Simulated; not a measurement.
### Ti (model cell, started as body-centred cubic): from the cell to its phonons

Symmetry: Im-3m, No. 229, cubic system. Conventional cell: a = 3.164 Å, b = 3.164 Å, c = 3.164 Å, α = 90.00°, β = 90.00°, γ = 90.00°. Nearest to Ti lie 8 Ti at 2.74 Å.

```yaml
method: DFT LDA, scalar-relativistic, plane waves, PAW; PAW set soft_1
program: unnamed code
settings_of_one_run: cutoff 420 eV, 18×18×18 k-mesh, 6×6×6 q-mesh, Methfessel-Paxton occupations, smearing width 0.2 eV, PAW set soft 1
cost: 4 runs, 66 s in all on 8 threads of AMD EPYC 9B45 (Zen 5), shared host (the runs of this entry)
notes: This is not the structure that Ti takes at ambient pressure and room temperature (hexagonal, No. 194); it is a model or a phase of other conditions. The program’s warnings: vibrations at or below zero. With no gap, or one that is small against the smearing, the frequencies hang on the k mesh and the smearing, most of all near Kohn anomalies. The PAW files were made for PBE and serve the other functionals too. The starting cell was built on a prototype and not taken from a measurement, so the phase need not exist. These are harmonic frequencies at zero temperature: anharmonic shifts, linewidths and thermal expansion are left out.
space_group_after_relaxation_within_0p01_a: Im-3m
volume_per_atom: 15.8 Å³
electronic_character: no gap on this mesh
lowest_mode_on_the_q_mesh_acoustic_modes_at_gamma_apart: -155 cm⁻¹
highest_frequency_on_the_path_or_at_a_solved_wavevector: 232 cm⁻¹
imaginary_modes_on_the_6x6x6_q_mesh: yes
```

Modes are clearly imaginary (beyond 10i cm⁻¹) at 8 of the 16 irreducible wavevectors, most at q = (0, 0, -0.5) (154.5i cm⁻¹), so this structure is not a minimum of the energy. With no gap, or one that is small against the smearing, the frequencies hang on the k mesh and the smearing, most of all near Kohn anomalies.

[Logs are printed without paths, hosts, clocks, repeated set-up lines and the standing remarks that a program may print on its own settings, such as how far it seeks lower states.]

[Hosts, paths, dates, database ids (printed as entryN), source tags and the programs' standing remarks are cut or masked in the printed files.]
